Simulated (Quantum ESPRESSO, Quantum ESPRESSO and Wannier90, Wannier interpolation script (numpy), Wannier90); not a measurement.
**2H MnSe2 monolayer: intrinsic Hall effects**

How large a transverse current does the Berry curvature of 2H MnSe2 monolayer drive, and how does it follow the filling?

Method: PBE, plane waves, spinors with spin–orbit coupling; Wannier interpolation, in Quantum ESPRESSO and Wannier90.

### Step 1. The starting structure

The cell holds 3 atoms: 1 Mn and 2 Se. Its edges and angles: a = 3.300 Å, b = 3.300 Å, c = 16.350 Å, α = 90.0°, β = 90.0°, γ = 120.0°. own sheet built from covalent radii, 13 A of vacuum; start for a relaxation. Vacuum lies along c.

 

### Step 2. Coarse relaxation

The built sheet is only a guess, so atoms and in-plane cell are relaxed first, cheaply: no spin–orbit coupling and a coarse mesh. The height of the cell is held.

relax.in reads:

```
&control
  calculation = 'vc-relax', prefix = 'w', outdir = './tmp', pseudo_dir = './pseudo', forc_conv_thr = 2e-03, etot_conv_thr = 1e-5, nstep = 45
/
&system
  ibrav = 0, nat = 3, ntyp = 2
  ecutwfc = 86
  occupations = 'smearing', smearing = 'fd', degauss = 0.003675
  nspin = 2
  starting_magnetization(1) = 0.400
/
&electrons
  conv_thr = 1e-09, mixing_beta = 0.4, electron_maxstep = 100
/
&ions
/
&cell
  cell_dofree = '2Dxy', press_conv_thr = 2.0
/
CELL_PARAMETERS angstrom
 3.2996600000 0.0000000000 0.0000000000
 -1.6498300000 2.8575890000 0.0000000000
 0.0000000000 0.0000000000 16.3500000000
ATOMIC_SPECIES
 Mn 1.0 Mn.upf
 Se 1.0 Se.upf
ATOMIC_POSITIONS crystal
 Mn 0.0000000000 0.0000000000 0.5000000000
 Se 0.3333333300 0.6666666700 0.6025848200
 Se 0.3333333300 0.6666666700 0.3974151800
K_POINTS automatic
 6 6 1 0 0 0
```

Launch:

```
> OMP_NUM_THREADS=1 mpirun -n 4 pw.x -nk 4 -in relax.in > relax.out
```

The log of the run:

```text
[excerpt: banner, timings and solver notes left out]
Program PWSCF v.7.5 starts
     bravais-lattice index     =            0
     lattice parameter (alat)  =       6.2355  a.u.
     unit-cell volume          =    1040.3592 (a.u.)^3
     number of atoms/cell      =            3
     number of atomic types    =            2
     number of electrons       =        47.00
     number of Kohn-Sham states=           29
[...]
Called by *egterg:
     Called by h_psi:
                                        0.00s GPU  (    2907 calls)
     General routines
     Parallel routines
=------------------------------------------------------------------------------=
   JOB DONE.
=------------------------------------------------------------------------------=
=------------------------------------------------------------------------------=
   JOB DONE.
=------------------------------------------------------------------------------=
[key lines of the parts left out:]
!    total energy              =    -702.85663614 Ry
total magnetization       =     2.59 Bohr mag/cell
the Fermi energy is     1.0107 ev
convergence has been achieved in  17 iterations
```

Elapsed: 9.9 min, on 4 MPI ranks of Arm Neoverse V1, shared host.

Over 14 geometries the lattice constant goes from 3.300 to 3.388 Å and the thickness between the outer atoms from 3.35 to 3.04 Å; the total force ends at 0.0064 eV/Å.

### Step 3. Relaxation

A finer mesh and a tighter force limit finish the relaxation; a new start also renews the basis for the changed cell.

relax.in reads:

```
&control
  calculation = 'vc-relax', prefix = 'w', outdir = './tmp', pseudo_dir = './pseudo', forc_conv_thr = 4e-04, etot_conv_thr = 1e-5, nstep = 45
/
&system
  ibrav = 0, nat = 3, ntyp = 2
  ecutwfc = 86
  occupations = 'smearing', smearing = 'fd', degauss = 0.003675
  nspin = 2
  starting_magnetization(1) = 0.400
/
&electrons
  conv_thr = 1e-09, mixing_beta = 0.4, electron_maxstep = 100
/
&ions
/
&cell
  cell_dofree = '2Dxy', press_conv_thr = 0.5
/
CELL_PARAMETERS angstrom
 3.3881897587 0.0000000000 0.0000000000
 -1.6940948794 2.9342584039 0.0000000000
 0.0000000000 0.0000000000 16.3500000000
ATOMIC_SPECIES
 Mn 1.0 Mn.upf
 Se 1.0 Se.upf
ATOMIC_POSITIONS crystal
 Mn 0.0000000000 0.0000000000 0.5000000000
 Se 0.3333333333 0.6666666667 0.5931076117
 Se 0.3333333333 0.6666666667 0.4068923883
K_POINTS automatic
 8 8 1 0 0 0
```

The log of the run:

```text
[excerpt: banner, timings and solver notes left out]
[banner, memory and clock lines left out]
     bravais-lattice index     =            0
     lattice parameter (alat)  =       6.4028  a.u.
     unit-cell volume          =    1096.9339 (a.u.)^3
     number of atoms/cell      =            3
     number of atomic types    =            2
     number of electrons       =        47.00
[...]
-0.00000284  -0.00000000   0.00000000           -0.42       -0.00        0.00
  -0.00000000  -0.00000284   0.00000000           -0.00       -0.42        0.00
   0.00000000   0.00000000  -0.00000859            0.00        0.00       -1.26
     XML data file, charge density, pseudopotentials, collected wavefunctions
                                        0.00s GPU  (    2469 calls)
                                        0.00s GPU  (    2469 calls)
[key lines of the parts left out:]
!    total energy              =    -702.85668263 Ry
total magnetization       =     2.20 Bohr mag/cell
the Fermi energy is     1.1583 ev
convergence has been achieved in  16 iterations
```

It took 8.3 min on 4 MPI ranks; 33 min of CPU time.

Over 10 geometries the lattice constant goes from 3.388 to 3.354 Å and the thickness between the outer atoms from 3.04 to 3.04 Å; the total force ends at 7.0e-4 eV/Å.

### Step 4. SCF on spinors

Anomalous and spin Hall currents need spin–orbit coupling here, so the states are spinors from the start. The run fixes the density and the energy scale for the windows of the Wannier step. With the coupling on, the direction of the moments lowers the symmetry and decides which components may be finite.

Starting order: parallel moments, majority spin along (0.00, 0.00, 1.00).

scf.in reads:

```
&control
  calculation = 'scf', prefix = 'w', outdir = './tmp', pseudo_dir = './pseudo'
/
&system
  ibrav = 0, nat = 3, ntyp = 2
  ecutwfc = 82
  occupations = 'smearing', smearing = 'fd', degauss = 0.003675
  nbnd = 59
  noncolin = .true., lspinorb = .true.
  starting_magnetization(1) = 0.400, angle1(1) = 0.0000, angle2(1) = 0.0000
/
&electrons
  conv_thr = 1e-09, mixing_beta = 0.4, mixing_mode = 'plain', electron_maxstep = 100
/
CELL_PARAMETERS angstrom
 3.35414873 0.00000000 0.00000000
 -1.67707437 2.90477801 0.00000000
 0.00000000 0.00000000 16.35000000
ATOMIC_SPECIES
 Mn 1.0 Mn.upf
 Se 1.0 Se.upf
ATOMIC_POSITIONS crystal
 Mn -0.00000000 -0.00000000 0.50000000
 Se 0.33333333 0.66666667 0.59297782
 Se 0.33333333 0.66666667 0.40702218
K_POINTS automatic
 7 7 1 0 0 0
```

Launch:

```
> OMP_NUM_THREADS=1 mpirun -n 4 pw.x -nk 4 -in scf.in > scf.out
```

The log of the run:

```text
[excerpt: banner, timings and solver notes left out]
[banner, memory and clock lines left out]
     bravais-lattice index     =            0
     lattice parameter (alat)  =       6.3384  a.u.
     unit-cell volume          =    1075.0029 (a.u.)^3
     number of atoms/cell      =            3
     number of atomic types    =            2
     number of electrons       =        47.00
     number of Kohn-Sham states=           59
     kinetic-energy cutoff     =      82.0000  Ry
     charge density cutoff     =     328.0000  Ry
     scf convergence threshold =      1.0E-09
     mixing beta               =       0.4000
     number of iterations used =            8  plain     mixing
     Exchange-correlation= PBE
                           (   1   4   3   4   0   0   0)
     Noncollinear calculation with spin-orbit
     celldm(1)=   6.338422  celldm(2)=   0.000000  celldm(3)=   0.000000
     celldm(4)=   0.000000  celldm(5)=   0.000000  celldm(6)=   0.000000
     crystal axes: (cart. coord. in units of alat)
               a(1) = (   1.000000   0.000000   0.000000 )
               a(2) = (  -0.500000   0.866025   0.000000 )
               a(3) = (   0.000000   0.000000   4.874560 )
     reciprocal axes: (cart. coord. in units 2 pi/alat)
               b(1) = (  1.000000  0.577350 -0.000000 )
               b(2) = (  0.000000  1.154701  0.000000 )
               b(3) = (  0.000000 -0.000000  0.205147 )
     PseudoPot. # 1 for Mn read from file:
     ./pseudo/Mn.upf
     Pseudo is Norm-conserving + core correction, Zval = 15.0
     Generated using ONCVPSP code by D. R. Hamann
     PseudoPot. # 2 for Se read from file:
     ./pseudo/Se.upf
     Pseudo is Norm-conserving + core correction, Zval = 16.0
     Generated using ONCVPSP code by D. R. Hamann
     atomic species   valence    mass     pseudopotential
     Mn               15.00     1.00000     Mn( 1.00)
     Se               16.00     1.00000     Se( 1.00)
     12 Sym. Ops. (no inversion) found
   Cartesian axes
     site n.     atom                  positions (alat units)
         1        Mn     tau(   1) = (   0.0000000   0.0000000   2.4372801  )
         2        Se     tau(   2) = (  -0.0000000   0.5773503   2.8905061  )
         3        Se     tau(   3) = (  -0.0000000   0.5773503   1.9840541  )
     number of k points=    12  Fermi-Dirac smearing, width (Ry)=  0.0037
                       cart. coord. in units 2pi/alat
        k(    1) = (   0.0000000   0.0000000   0.0000000), wk =   0.0204082
[... cut ...]
   -46.4529 -45.9077 -45.8810 -45.2082 -13.0695 -12.9611 -12.0033 -11.8529
    -3.9812  -3.6664  -3.1818  -2.6838  -2.3295  -2.0010  -1.8516  -1.7686
    -1.2265  -1.1114  -0.7941  -0.1853  -0.1164   0.6715   1.0995   1.2212
     1.2857   2.3905   2.6319   2.6902   2.8031   3.4726   6.2857   6.3436
     6.8917   6.9037   7.7803
          k =-0.1429 0.4124 0.0000 ( 13483 PWs)   bands (ev):
   -79.6431 -77.0668 -49.0320 -48.6225 -48.0792 -47.3991 -47.3986 -47.3770
   -47.3759 -47.3620 -47.3598 -47.3519 -47.3460 -46.5230 -46.5203 -46.4927
   -46.4865 -46.4812 -46.4809 -46.4637 -46.4600 -46.4587 -46.4585 -46.4561
   -46.4520 -45.9125 -45.8755 -45.2171 -12.4337 -12.3136 -11.5019 -11.3544
    -4.3193  -4.0739  -3.3450  -3.2676  -3.0223  -2.9785  -2.2395  -1.8669
    -1.6147  -1.3668  -1.2664  -0.7727  -0.3426  -0.0540   0.4080   1.1813
     1.7175   2.4930   2.5284   2.6540   2.7777   3.5518   6.2743   6.6640
     7.7300   7.8719   8.0057
          k =-0.1429 0.5774 0.0000 ( 13477 PWs)   bands (ev):
   -79.6428 -77.0665 -49.0340 -48.6227 -48.0818 -47.3990 -47.3981 -47.3768
   -47.3762 -47.3623 -47.3595 -47.3518 -47.3453 -46.5236 -46.5191 -46.4936
   -46.4866 -46.4809 -46.4807 -46.4637 -46.4601 -46.4586 -46.4582 -46.4563
   -46.4516 -45.9146 -45.8731 -45.2210 -12.0915 -11.9642 -11.2372 -11.0915
    -4.8258  -4.7091  -3.8483  -3.6634  -3.1173  -2.7114  -2.2904  -1.8479
    -1.7521  -1.6200  -1.1012  -1.0869  -0.4892  -0.4168   0.3628   1.2755
     1.9797   2.4142   2.5757   2.7251   3.1062   3.5525   5.3882   5.7985
     8.1756   8.5603   8.6744
          k =-0.2857 0.4949 0.0000 ( 13487 PWs)   bands (ev):
   -79.6428 -77.0664 -49.0345 -48.6228 -48.0831 -47.3987 -47.3979 -47.3767
   -47.3763 -47.3627 -47.3592 -47.3520 -47.3444 -46.5245 -46.5187 -46.4950
   -46.4857 -46.4810 -46.4806 -46.4638 -46.4603 -46.4584 -46.4580 -46.4567
   -46.4512 -45.9131 -45.8725 -45.2233 -12.0210 -11.8952 -11.1767 -11.0310
    -4.2768  -4.1550  -3.7888  -3.3482  -3.0768  -2.9063  -2.8732  -2.6156
    -2.3635  -2.3403  -1.2044  -1.1077  -0.6191  -0.4316   0.5483   1.4205
     1.4954   2.2966   2.6419   2.7515   2.9126   3.6262   5.9044   6.3312
     7.2198   7.5287   9.0135
     the Fermi energy is     1.1517 ev
!    total energy              =    -702.73804840 Ry
     estimated scf accuracy    <          3.7E-10 Ry
     smearing contrib. (-TS)   =      -0.00195126 Ry
     internal energy E=F+TS    =    -702.73609714 Ry
     The total energy is F=E-TS. E is the sum of the following terms:
     one-electron contribution =   -2462.76627183 Ry
     hartree contribution      =    1228.15472740 Ry
     xc contribution           =    -133.39430114 Ry
     ewald contribution        =     665.26974844 Ry
     total magnetization       =     0.00    -0.00     2.26 Bohr mag/cell
     absolute magnetization    =     3.06 Bohr mag/cell
     convergence has been achieved in  16 iterations
     XML data file, charge density, pseudopotentials, collected wavefunctions
                                        0.00s GPU  (     253 calls)
                                        0.00s GPU  (     253 calls)
```

Wall time 2.8 min (4 MPI ranks).

Read from the output:

```
Fermi energy           : 1.152 eV
magnetization          : 0, 0, 2.26 μB
absolute magnetization : 3.06 μB
```

Spin moment in the sphere by atom:

```tsv
atom	x (μB)	y (μB)	z (μB)	size
Mn1	0.00	0.00	2.50	2.50
Se2	0.00	0.00	-0.14	0.14
Se3	0.00	0.00	-0.14	0.14
```

The run ends ferromagnetic, in the typed pattern.

### Step 5. Reference path

A path that lies mostly off the mesh serves as the test of the interpolation.

bands.in reads:

```
&control
  calculation = 'bands', prefix = 'w', outdir = './tmp', pseudo_dir = './pseudo', verbosity = 'low'
/
&system
  ibrav = 0, nat = 3, ntyp = 2
  ecutwfc = 82
  occupations = 'smearing', smearing = 'fd', degauss = 0.003675
  nbnd = 59
  noncolin = .true., lspinorb = .true.
  starting_magnetization(1) = 0.400, angle1(1) = 0.0000, angle2(1) = 0.0000
/
&electrons
  conv_thr = 1e-09, mixing_beta = 0.4, mixing_mode = 'plain', electron_maxstep = 100, diago_full_acc = .true.
/
CELL_PARAMETERS angstrom
 3.35414873 0.00000000 0.00000000
 -1.67707437 2.90477801 0.00000000
 0.00000000 0.00000000 16.35000000
ATOMIC_SPECIES
 Mn 1.0 Mn.upf
 Se 1.0 Se.upf
ATOMIC_POSITIONS crystal
 Mn -0.00000000 -0.00000000 0.50000000
 Se 0.33333333 0.66666667 0.59297782
 Se 0.33333333 0.66666667 0.40702218
K_POINTS crystal_b
4
 0.00000000 0.00000000 0.00000000 10
 0.50000000 -0.00000000 0.00000000 10
 0.33333333 0.33333333 0.00000000 10
 0.00000000 0.00000000 0.00000000 10
```

Launch:

```
> OMP_NUM_THREADS=1 mpirun -n 4 pw.x -nk 4 -in bands.in > bands.out
```

The log of the run:

```text
[excerpt: banner, timings and solver notes left out]
[banner, memory and clock lines left out]
     bravais-lattice index     =            0
     lattice parameter (alat)  =       6.3384  a.u.
     unit-cell volume          =    1075.0029 (a.u.)^3
     number of atoms/cell      =            3
     number of atomic types    =            2
     number of electrons       =        47.00
     number of Kohn-Sham states=           59
     kinetic-energy cutoff     =      82.0000  Ry
     charge density cutoff     =     328.0000  Ry
     Exchange-correlation= PBE
[...]
-47.3739 -47.3612 -47.3605 -47.3523 -47.3497 -46.5255 -46.5203 -46.4892
   -46.4848 -46.4830 -46.4819 -46.4642 -46.4607 -46.4594 -46.4580 -46.4554
   -46.4540 -45.9006 -45.8883 -45.1974 -13.7272 -13.6299 -12.5299 -12.3769
    -4.6371  -4.3540  -2.1869  -2.1869  -1.4320  -1.3454  -0.8734  -0.7780
    -0.7169  -0.5561  -0.4812  -0.1334   0.0101   1.6389   2.4727   2.5970
     2.7296   2.9218   3.0003   3.2573   3.5174   3.6633   5.1511   5.2340
     5.8713   5.8865   6.3774
     XML data file, pseudopotentials, collected wavefunctions
                                        0.00s GPU  (     572 calls)
                                        0.00s GPU  (     572 calls)
```

Run time: 4.1 min. Hardware: 4 MPI ranks; 16 min of CPU time.

### Step 6. Non-self-consistent run

This interface needs every point of a uniform mesh, without symmetry, and many empty states for the outer window.

nscf.in reads:

```
&control
  calculation = 'nscf', prefix = 'w', outdir = './tmp', pseudo_dir = './pseudo', verbosity = 'low'
/
&system
  ibrav = 0, nat = 3, ntyp = 2
  ecutwfc = 82
  occupations = 'smearing', smearing = 'fd', degauss = 0.003675
  nbnd = 122
  noncolin = .true., lspinorb = .true.
  starting_magnetization(1) = 0.400, angle1(1) = 0.0000, angle2(1) = 0.0000
  nosym = .true., noinv = .true.
/
&electrons
  conv_thr = 1e-09, mixing_beta = 0.4, mixing_mode = 'plain', electron_maxstep = 100, diago_full_acc = .true.
/
CELL_PARAMETERS angstrom
 3.35414873 0.00000000 0.00000000
 -1.67707437 2.90477801 0.00000000
 0.00000000 0.00000000 16.35000000
ATOMIC_SPECIES
 Mn 1.0 Mn.upf
 Se 1.0 Se.upf
ATOMIC_POSITIONS crystal
 Mn -0.00000000 -0.00000000 0.50000000
 Se 0.33333333 0.66666667 0.59297782
 Se 0.33333333 0.66666667 0.40702218
K_POINTS crystal
25
 0.0000000000 0.0000000000 0.0000000000 0.04000000
 0.0000000000 0.2000000000 0.0000000000 0.04000000
 0.0000000000 0.4000000000 0.0000000000 0.04000000
 ... (the rest of the uniform mesh)
```

Launch:

```
> OMP_NUM_THREADS=1 mpirun -n 4 pw.x -nk 4 -in nscf.in > nscf.out
```

The log of the run:

```text
[excerpt: banner, timings and solver notes left out]
[banner, memory and clock lines left out]
     bravais-lattice index     =            0
     lattice parameter (alat)  =       6.3384  a.u.
     unit-cell volume          =    1075.0029 (a.u.)^3
     number of atoms/cell      =            3
     number of atomic types    =            2
     number of electrons       =        47.00
     number of Kohn-Sham states=          122
     kinetic-energy cutoff     =      82.0000  Ry
     charge density cutoff     =     328.0000  Ry
[...]
16.1050  16.1135  16.1239  16.1393  16.3315  16.3658  16.3787  16.3986
    17.7672  17.8379  18.4488  18.5138  18.5358  18.5730  19.2264  19.2536
    19.3720  19.4760  19.6256  19.6443  19.8792  20.0183  20.2851  20.4871
    21.7263  21.7583  21.7734  21.7984  22.1189  22.1330  22.7181  22.7346
    23.3468  23.4913
     the Fermi energy is     1.1383 ev
     (compare with:     1.1517 eV, computed in scf)
     XML data file, pseudopotentials, collected wavefunctions
                                        0.00s GPU  (     461 calls)
                                        0.00s GPU  (     461 calls)
```

Run time: 10 min. Hardware: 4 MPI ranks; 42 min of CPU time.

### Step 7. Overlaps, projections and spin matrices

Overlaps between neighbouring points give spreads and the position operator; the spin matrices serve the spin current.

pw2wan.in reads:

```
&inputpp
  outdir = './tmp', prefix = 'w', seedname = 'w'
  write_mmn = .true., write_amn = .true., write_spn = .true., spn_formatted = .true.
/
```

Launch:

```
> OMP_NUM_THREADS=1 mpirun -n 4 pw2wannier90.x -in pw2wan.in > pw2wannier90.out
```

The log of the run:

```text
[excerpt: banner, timings and solver notes left out]
[banner, memory and clock lines left out]
     Reading nscf_save data
     ./tmp/w.save/
     IMPORTANT: XC functional enforced from input :
     Exchange-correlation= PBE
                           (   1   4   3   4   0   0   0)
     Any further DFT definition will be discarded
     Please, verify this is what you really want
     Reading collected, re-writing distributed wavefunctions
      Spin CASE ( non-collinear )
  Wannier mode is: standalone
  -----------------
  *** Reading nnkp
  -----------------
[...]
0.000000    0.000000    2.437280  2  1  1    1.000000
[... cut ...]
  *** Compute  A projections
  Number of local k points =       25
  AMN calculated
  ---------------
  *** Compute  M
  ---------------
  Number of local k points =       25
  MMN calculated
  ------------------
  *** Compute  Spin
  ------------------
  Number of local k points =       25
  SPIN calculated
  *** Orbital terms are not computed
  *** SHC terms are not computed
  ----------------
  *** Write bands
  ----------------
  *** Plot info is not printed
  *** Parity info is not printed
  ------------
  *** Stop pp
  ------------
     Internal routines:
     Internal routines:
```

Wall time 60 s (4 MPI ranks).

(Continued in part 2 of 3.)

[Logs and program files are shortened in this print: banners, set-up blocks, solver, clock and traceback lines can be left out without a mark of their own.]

[Logs are printed without paths, hosts, clocks, repeated set-up lines and the standing remarks that a program may print on its own settings, such as how far it seeks lower states.]

[Hosts, paths, dates, database ids (printed as entryN), source tags and the programs' standing remarks are cut or masked in the printed files.]

[Where a cell is said to come from a database of computed structures, the database is the Materials Project.]

[Lattice constants of own cells that a recipe calls measured were typed without a cited source.]
